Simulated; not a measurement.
# Is the response still linear at 0.4 V/Å? Al(110), 9 layers

The dipole of a slab grows in proportion to a weak field along its normal. Does the weak-field slope carry to a strong field?

**Method.** Plane waves with PAW datasets (the program's set soft_2), PBE; atoms held at bulk places, 18 Å of vacuum, dipole correction, cell area 11.60 Å², 12×18 k-points, smearing 0.1 eV. Without field the slab has no gap over 0.05 eV.

```
  run  field (V/Å)  dipole (e·Å)
run 1        −0.10      −0.09394
run 2        −0.05      −0.04697
run 3         0.00       0.00000
run 4         0.05       0.04697
run 5         0.10       0.09394
run 6         0.40             ?
```

Q: Estimate the withheld value from the rows shown.

A least-squares line through the 5 rows shown has slope 0.939400 and intercept 0.000000; no row lies more than 0.00001 e·Å off it. A perfect conductor with that slope would be 180.95 × 0.93940 / 11.60 = 14.65 Å thick. At 0.40 it gives 0.939400 × 0.40 + 0.000000 = 0.37576 e·Å, beyond the rows fitted. Rounding and scatter of the rows alone allow about ±0.00002 e·Å there.

The run itself gives 0.37612 e·Å: a miss of +0.00036 e·Å. That is under 1 % of the induced dipole, so the response is still linear.

**Limits.** Ions are held, so this is the electronic response. Of the series that stay linear within 1 %, this collection keeps about one in seven, and it keeps all that bend.

Wall times in the study that this comes from, which may hold more runs than are used here (SCF, PBE, Al, 9 atoms, k-mesh 12×18×1, cutoff 420 eV): 8 runs, 35 to 43 s each, on 2 threads of Arm Neoverse V1, shared host.

[Logs are printed without paths, hosts, clocks, repeated set-up lines and the standing remarks that a program may print on its own settings, such as how far it seeks lower states.]
